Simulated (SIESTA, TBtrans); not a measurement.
# Green-function transport: butadienedithiolate between adatoms on two Ag(111) faces, 3 x 3 cell, part 3 of 3

Aim: how much does the transmission of butadienedithiolate between adatoms on two Ag(111) faces, 3 x 3 cell hang on the level of theory, and what does each level cost? The current runs along the third cell vector; the first and last atoms are layers of the leads.

SIESTA 5.4.2 and TBtrans 5.4.2; PBE, numerical atomic orbitals (DZP), PseudoDojo norm-conserving files converted to PSML; other levels are named step by step (the session's first sound run).

So far, conductance (G₀): step 4 (T(E) at 0 V, case PBE, DZP) 0.638. Also open channels of the lead: step 4 7.69.

**5. The junction at zero bias, case basis SZP**

This step: PBE, numerical atomic orbitals (SZP), PseudoDojo norm-conserving files converted to PSML; periodic run of the junction (SIESTA 5.4.2).

Changed here: basis SZP. A smaller basis is cheaper as a rule and a larger one more complete; the conductance shows what that is worth. The electrode was run again at this level first.

DEV.fdf

```
SystemLabel DEV
NumberOfAtoms 84
NumberOfSpecies 4
%block ChemicalSpeciesLabel
  1 47 Ag
  2 16 S
  3 1 H
  4 6 C
%endblock ChemicalSpeciesLabel
LatticeConstant 1.0 Ang
%block LatticeVectors
  8.803479 0.000000 0.000000
  4.401740 7.624037 0.000000
  0.000000 0.000000 31.032501
%endblock LatticeVectors
AtomicCoordinatesFormat Ang
%block AtomicCoordinatesAndAtomicSpecies
  0.000000 0.000000 1.198002 1
  1.467247 2.541346 1.198002 1
  2.934493 5.082691 1.198002 1
  2.934493 0.000000 1.198002 1
  4.401740 2.541346 1.198002 1
  5.868986 5.082691 1.198002 1
  5.868986 0.000000 1.198002 1
  7.336233 2.541346 1.198002 1
  8.803479 5.082691 1.198002 1
  1.467247 0.847115 3.594005 1
  2.934493 3.388461 3.594005 1
  4.401740 5.929806 3.594005 1
  4.401740 0.847115 3.594005 1
  5.868986 3.388461 3.594005 1
  7.336233 5.929806 3.594005 1
  7.336233 0.847115 3.594005 1
  8.803479 3.388461 3.594005 1
  10.270726 5.929806 3.594005 1
  2.934493 1.694230 5.990009 1
  4.401740 4.235576 5.990009 1
  5.868986 6.776922 5.990009 1
  5.868986 1.694230 5.990009 1
  7.336233 4.235576 5.990009 1
  8.803479 6.776922 5.990009 1
  8.803479 1.694230 5.990009 1
  10.270726 4.235576 5.990009 1
  11.737973 6.776922 5.990009 1
  4.401740 2.541346 8.146412 1
  3.121778 1.802332 10.087819 2
  5.119073 2.955508 11.803210 3
  3.290966 1.900014 11.806386 4
  2.500161 1.443427 12.394967 3
  4.331496 2.500785 12.400581 4
  4.471990 2.581902 13.839913 4
  6.303330 3.639253 13.845530 3
  5.512522 3.182669 14.434110 4
  3.684410 2.127182 14.437284 3
  5.681709 3.280351 16.152676 2
  4.401740 2.541346 18.094081 1
  1.467247 0.847115 20.250485 1
  2.934493 3.388461 20.250485 1
  4.401740 5.929806 20.250485 1
  4.401740 0.847115 20.250485 1
  5.868986 3.388461 20.250485 1
  7.336233 5.929806 20.250485 1
  7.336233 0.847115 20.250485 1
  8.803479 3.388461 20.250485 1
  10.270726 5.929806 20.250485 1
  2.934493 1.694230 22.646488 1
  4.401740 4.235576 22.646488 1
  5.868986 6.776922 22.646488 1
  5.868986 1.694230 22.646488 1
  7.336233 4.235576 22.646488 1
  8.803479 6.776922 22.646488 1
  8.803479 1.694230 22.646488 1
  10.270726 4.235576 22.646488 1
  11.737973 6.776922 22.646488 1
  0.000000 0.000000 25.042492 1
  1.467247 2.541346 25.042492 1
  2.934493 5.082691 25.042492 1
  2.934493 0.000000 25.042492 1
  4.401740 2.541346 25.042492 1
  5.868986 5.082691 25.042492 1
  5.868986 0.000000 25.042492 1
  7.336233 2.541346 25.042492 1
  8.803479 5.082691 25.042492 1
  1.467247 0.847115 27.438495 1
  2.934493 3.388461 27.438495 1
  4.401740 5.929806 27.438495 1
  4.401740 0.847115 27.438495 1
  5.868986 3.388461 27.438495 1
  7.336233 5.929806 27.438495 1
  7.336233 0.847115 27.438495 1
  8.803479 3.388461 27.438495 1
  10.270726 5.929806 27.438495 1
  2.934493 1.694230 29.834499 1
  4.401740 4.235576 29.834499 1
  5.868986 6.776922 29.834499 1
  5.868986 1.694230 29.834499 1
  7.336233 4.235576 29.834499 1
  8.803479 6.776922 29.834499 1
  8.803479 1.694230 29.834499 1
  10.270726 4.235576 29.834499 1
  11.737973 6.776922 29.834499 1
%endblock AtomicCoordinatesAndAtomicSpecies
XC.Functional GGA
XC.Authors PBE
PAO.BasisSize SZP
PAO.EnergyShift 0.01 Ry
PAO.SplitNorm 0.15
Mesh.Cutoff 300 Ry
ElectronicTemperature 300 K
Spin non-polarized
MaxSCFIterations 200
SCF.MustConverge true
SCF.DM.Tolerance 0.0001
SCF.H.Tolerance 0.001 eV
SCF.Mixer.Method Pulay
SCF.Mixer.Weight 0.05
SCF.Mixer.History 10
WriteMullikenPop 1
%block kgrid.MonkhorstPack
  4 0 0 0.0
  0 4 0 0.0
  0 0 2 0.0
%endblock kgrid.MonkhorstPack
%block TS.Elecs
  Left
  Right
%endblock TS.Elecs
%block TS.Elec.Left
  HS ELEC.TSHS
  chemical-potential Left
  semi-inf-direction -A3
  electrode-position 1
  bulk false
  Eta 0.0001 eV
  Out-of-core true
  tbt.Out-of-core false
%endblock TS.Elec.Left
%block TS.Elec.Right
  HS ELEC.TSHS
  chemical-potential Right
  semi-inf-direction +A3
  electrode-position end -1
  bulk false
  Eta 0.0001 eV
  Out-of-core true
  tbt.Out-of-core false
%endblock TS.Elec.Right
%block TS.ChemPots
  Left
  Right
%endblock TS.ChemPots
%block TS.ChemPot.Left
  mu V/2
  contour.eq
    begin
      C-Left
      T-Left
    end
%endblock TS.ChemPot.Left
%block TS.Contour.C-Left
  part circle
  from -110.0 eV + V/2 to -10 kT + V/2
  points 40
  method g-legendre
%endblock TS.Contour.C-Left
%block TS.Contour.T-Left
  part tail
  from prev to inf
  points 10
  method g-fermi
%endblock TS.Contour.T-Left
%block TS.ChemPot.Right
  mu -V/2
  contour.eq
    begin
      C-Right
      T-Right
    end
%endblock TS.ChemPot.Right
%block TS.Contour.C-Right
  part circle
  from -110.0 eV - V/2 to -10 kT - V/2
  points 40
  method g-legendre
%endblock TS.Contour.C-Right
%block TS.Contour.T-Right
  part tail
  from prev to inf
  points 10
  method g-fermi
%endblock TS.Contour.T-Right
TS.Elecs.Neglect.Principal true
TS.Contours.Eq.Pole 2.5 eV
%block TS.Contours.nEq
  neq
%endblock TS.Contours.nEq
%block TS.Contour.nEq.neq
  part line
  from -|V|/2 - 5 kT to |V|/2 + 5 kT
  delta 0.02 eV
  method mid-rule
%endblock TS.Contour.nEq.neq
SaveElectrostaticPotential true
DM.UseSaveDM true
SolutionMethod diagon
TS.HS.Save true
```

Command:

```
$ OMP_NUM_THREADS=1 mpirun -n 8 siesta DEV.fdf > szp.scf0.out
```

What it wrote:

```text
[...]
initatomlists: Number of atoms, orbitals, and projectors:     84  1032  1420
siesta: k-grid: Number of k-points = 23
Attempting to read DM from file... Failed...
InitMesh: MESH = 80 x 80 x 324 = 2073600
[...]
iscf     Eharris(eV)        E_KS(eV)     FreeEng(eV)     dDmax    Ef(eV) dHmax(eV)
[...]
scf:   29  -313347.458443  -313347.458396  -313347.556214  0.000288 -3.059181  0.013583
   scf:   30  -313347.458466  -313347.458442  -313347.556227  0.000485 -3.059255  0.003735
   scf:   31  -313347.458438  -313347.458441  -313347.556229  0.000140 -3.059309  0.001052
   scf:   32  -313347.458450  -313347.458445  -313347.556229  0.000028 -3.059360  0.000651
[...]
SCF Convergence by DM+H criterion
max |DM_out - DM_in|         :     0.0000277128
max |H_out - H_in|      (eV) :     0.0006507622
SCF cycle converged after 32 iterations
siesta:         Total = -313347.458445
siesta:         Fermi =      -3.059360
dhscf: Vacuum level (max, mean) =    2.180361    1.685128 eV
Job completed
```

It took 10 min on 8 MPI ranks of Intel Xeon at 2.70GHz, shared host; peak memory 2.2 GiB.

This step gave:

| Quantity | Value |
| --- | --- |
| free energy | -313347.5562 eV |
| Fermi energy | -3.059 eV |
| orbitals | 1032 |

The largest force on an atom between the electrode layers is 4.1 eV/Å, so this geometry lies far from its minimum at this level.

**6. Transmission at zero bias, case basis SZP**

This step: PBE, numerical atomic orbitals (SZP), PseudoDojo norm-conserving files converted to PSML; Hamiltonian of the periodic cell between leads' self-energies (TBtrans 5.4.2).

TBT.fdf

```
TS.Voltage 0 eV
TBT.HS DEV.TSHS
%block TBT.k
  4 0 0 0.0
  0 4 0 0.0
  0 0 1 0.0
%endblock TBT.k
%block TBT.Contour.line
  from -1.02 eV to 1.02 eV
  delta 0.04 eV
  method mid-rule
%endblock TBT.Contour.line
TBT.T.Bulk true
TBT.DOS.Gf true
TBT.T.Eig 3
TBT.Elecs.Eta 0.0001 eV
%include DEV.fdf
```

Command:

```
$ OMP_NUM_THREADS=1 mpirun -n 8 tbtrans TBT.fdf > szp.tbt0.out
```

What it wrote:

```text
[set-up: chosen lines alone; mixer, timer, moment and ruler lines and repeats of a warning are left out throughout]
                           *  WELCOME TO TBtrans  *
reinit: Reading from file TBT.fdf
reinit: System Label: DEV
tbt: Number of transport k-points = 10
tbt: Electronic temperature (reference)             =  300.0000 K
tbt: No applied bias
tbt:           >> Electrodes <<
tbt: >> Left
tbt:   Chemical shift                               =    0.000000 eV
tbt:   Electronic temperature                       =  300.000000 K
[...]
tbt:   Electronic temperature                       =  300.000000 K
tbt:   Electrode self-energy imaginary Eta          =  0.1000E-03 eV
ts:              >> TBtrans contour <<
 Left principal cell is perfect!
 Right principal cell is perfect!
Region (30): [A]-device
  [ 28 -- 57 ]
  [ 1 -- 27 ]
  [ 28 -- 33 ]
  [ 58 -- 84 ]
  [ 39 -- 57 ]
Region (3): [TRI] device region
tbt: [memory] sum of electrode and sparse: 32.237 MB
tbt: Estimated file size of DEV.TBT.nc: 2.031 MB
[...]
Currents (ensure entire Fermi function window):
Left -> Right, V [V] / I [A]:  0.00000     V /  0.00000     A
Left -> Right, V [V] / P [W]:  0.00000     V /  0.00000     W
```

It took 4 min on 8 MPI ranks; peak memory 0.88 GiB.

Numbers from this step:

```
transmission at the Fermi level : 0.8626
conductance                     : 0.6072 G₀
```

One spin. Transmission against energy, zero at the Fermi level:

```
energy (eV)  transmission
     -1.000         0.526
     -0.920         0.115
     -0.800        0.0179
     -0.720        0.0100
     -0.600       0.00819
     -0.520       0.00923
     -0.440        0.0121
     -0.320        0.0228
     -0.240        0.0411
     -0.160        0.0956
     -0.040         0.804
      0.000         0.863
      0.040         0.396
      0.160        0.0656
      0.240        0.0335
      0.320        0.0224
      0.440        0.0131
      0.520       0.00962
      0.600       0.00783
      0.720       0.00640
      0.800       0.00589
      0.920       0.00559
      1.000       0.00566
```

The conductance is 0.607 G0, 4.8 % under that of the case PBE, DZP. That is a thermal mean; T at the Fermi level itself gives 0.863 G0, and T(E) is not smooth near it. At the Fermi level one eigenchannel carries it, with T = 0.86 (means over the transverse mesh).

**7. The ladder of levels**

This step: transmission of one junction over levels of basis, functional and code, with cost (SIESTA post-processed).

The levels are set side by side. They share one geometry, unless a row names other leads, so they differ by the settings that each row names.

Times from shared hosts. Ladder, by row:

```
    level  program  T at E_F, sum over listed spins  conductance (G0)  r.m.s. of T(E) from the first row  core-minutes, all zero-bias steps
 PBE, DZP  TBtrans                           0.9724            0.6379                                  0                              351.6
basis SZP  TBtrans                           0.8626            0.6072                            0.08229                              119.4
```

1e-10 stands for smaller values and for energies where a level's lead has no channel. The transmission by energy, zero at the Fermi level:

```
energy (eV)  PBE, DZP  basis SZP
     -1.000    0.0868      0.526
     -0.920    0.0240      0.115
     -0.800   0.00911     0.0179
     -0.720   0.00746     0.0100
     -0.600   0.00760    0.00819
     -0.520   0.00887    0.00923
     -0.440    0.0117     0.0121
     -0.320    0.0217     0.0228
     -0.240    0.0379     0.0411
     -0.160    0.0820     0.0956
     -0.040     0.608      0.804
      0.000     0.972      0.863
      0.040     0.567      0.396
      0.160    0.0807     0.0656
      0.240    0.0392     0.0335
      0.320    0.0283     0.0224
      0.440    0.0135     0.0131
      0.520    0.0101    0.00962
      0.600   0.00816    0.00783
      0.720   0.00655    0.00640
      0.800   0.00596    0.00589
      0.920   0.00554    0.00559
      1.000   0.00558    0.00566
```

**8. Outcome**

| Item | Value |
| --- | --- |
| conductance, PBE, DZP | 0.638 G₀ |
| conductance, basis SZP | 0.607 G₀ |

What this shows: The conductance is 0.638 G0 by PBE, DZP and spans 0.607 (basis SZP) to 0.638 G0 (PBE, DZP) over the 2 levels of the ladder counted here; side tests aren't counted. So the choice hardly matters here. Among rungs that give a conductance the cost spans 119 to 352 core-minutes on shared hosts, where costs within about 30 % count as alike and the number of cycles enters too; among the ladder's rungs the cheapest within 10 % of the conductance by PBE, DZP is basis SZP, a match at the Fermi level that need not hold over the whole curve. The geometry stands as built, unrelaxed; at zero bias the first case bears forces up to 3.6 eV/Å on atoms away from the electrode layers. Semilocal functionals misplace molecular levels, as a rule towards the Fermi level. The lower face lies in the electrode layer itself, so the junction's own Hamiltonian is kept there and the leads enter by their self-energies alone. In the case basis SZP T(E) doesn't run one way near the Fermi level; it lies from 0.19 to 0.86 within 0.08 eV. The transverse mesh and the energy step were not refined, so the conductance is not shown to be converged. Of the session's 7 records, 1 is not shown: repeated electrode runs and relaxations, cycles of the same form as earlier ones, some side tests of settings, or summaries that rest on unsound runs.

[Logs are printed without paths, hosts, clocks, repeated set-up lines and the standing remarks that a program may print on its own settings, such as how far it seeks lower states.]

[Hosts, paths, dates, database ids (printed as entryN), source tags and the programs' standing remarks are cut or masked in the printed files.]

[The hand estimate by Mott's formula is printed only where it lies within 25 % of the full integral.]
